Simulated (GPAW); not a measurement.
## carbon nanotube (3, 3); one C replaced by N: current against bias, fitted and tested on a withheld row

System: carbon nanotube (3, 3); one C replaced by N, 143 C and 1 N in the cell. Cell as run: a = 12.068, b = 12.068, c = 29.514 Å, angles 90.0, 90.0, 90.0°, 144 atoms. From the study “The basis that the transmission of a carbon nanotube (3, 3); one C replaced by N needs”.

Method: GPAW LCAO, PAW setups; Landauer transmission from Green's functions with principal layers (ASE), zero bias; GPAW LCAO, PAW setups; Landauer transmission from Green's functions with principal layers (ASE), zero bias (GPAW 26.7.0). Settings shared by all rows: szp(dzp) basis, PBE, grid spacing 0.18 Å, smearing width 0.1 eV, energies (-2, 2, 0.05) eV, broadening 0.0001 eV, 1×1×3 SCF mesh, 15 k-points along the leads, period 7.37854 Å, temperature 77 K, repeats 2. The geometry was built from estimated bond lengths and not relaxed, so the numbers describe this model structure. The run had no spin polarisation, so a magnetic state, which chains and small molecules with open shells often have, wasn't tested. The currents use the zero-bias T(E) throughout, which holds only while the bias is small against the distance to the nearest feature.

Current through one cell, from the zero-bias transmission. not self-consistent under bias; the bias window is split evenly.

The table, with one value held back:

| bias (V) | current (μA) |
| --- | --- |
| 0.1 | 12.9 |
| 0.2 | 25.7 |
| 0.5 | 62.9 |
| 1 | 120.7 |
| 1.5 | ? |
| 2 | 290.8 |

Q: What current should the row at bias = 1.5 V hold? Fit a suitable law to the other rows.

**Law.** With a transmission fixed at zero bias and a window split evenly, the current is odd in the bias: the first term is the conductance and the next ones follow the change of the transmission across the window. In symbols, I = c1 V + c3 V³ + c5 V⁵, with current in μA.

**Fit.** Least squares on 5 rows gives c1 = 128.644, c3 = -11.998 and c5 = 4.0467.

| bias (V) | computed | fit | computed − fit |
| --- | --- | --- | --- |
| 0.1 | 12.9 | 12.85 | 0.05 |
| 0.2 | 25.7 | 25.63 | 0.07 |
| 0.5 | 62.9 | 62.95 | -0.05 |
| 1 | 120.7 | 120.69 | 0.01 |
| 2 | 290.8 | 290.80 | 0.00 |

In this fit the linear term is a conductance of 1.66 G₀ (G₀ = 77.48 μS).

**Prediction.** At bias = 1.5 V the law predicts 183.20 μA. The computed value is 189.0 μA, 5.80 above the prediction (3.2 % of it). The row lies between fitted rows, so this is an interpolation. The miss is 140 times the rms residual of the fit, 0.04.

So the prediction fails: the law follows the fitted rows but not this one.

The run (GPAW, transmission, PBE, LCAO, C143N, 144 atoms, k-mesh 1×1×3, basis szp(dzp), transverse mesh 1×1) took 22 min on 1 thread of Arm Neoverse V1, shared host.

[Hosts, paths, dates, database ids (printed as entryN), source tags and the programs' standing remarks are cut or masked in the printed files.]
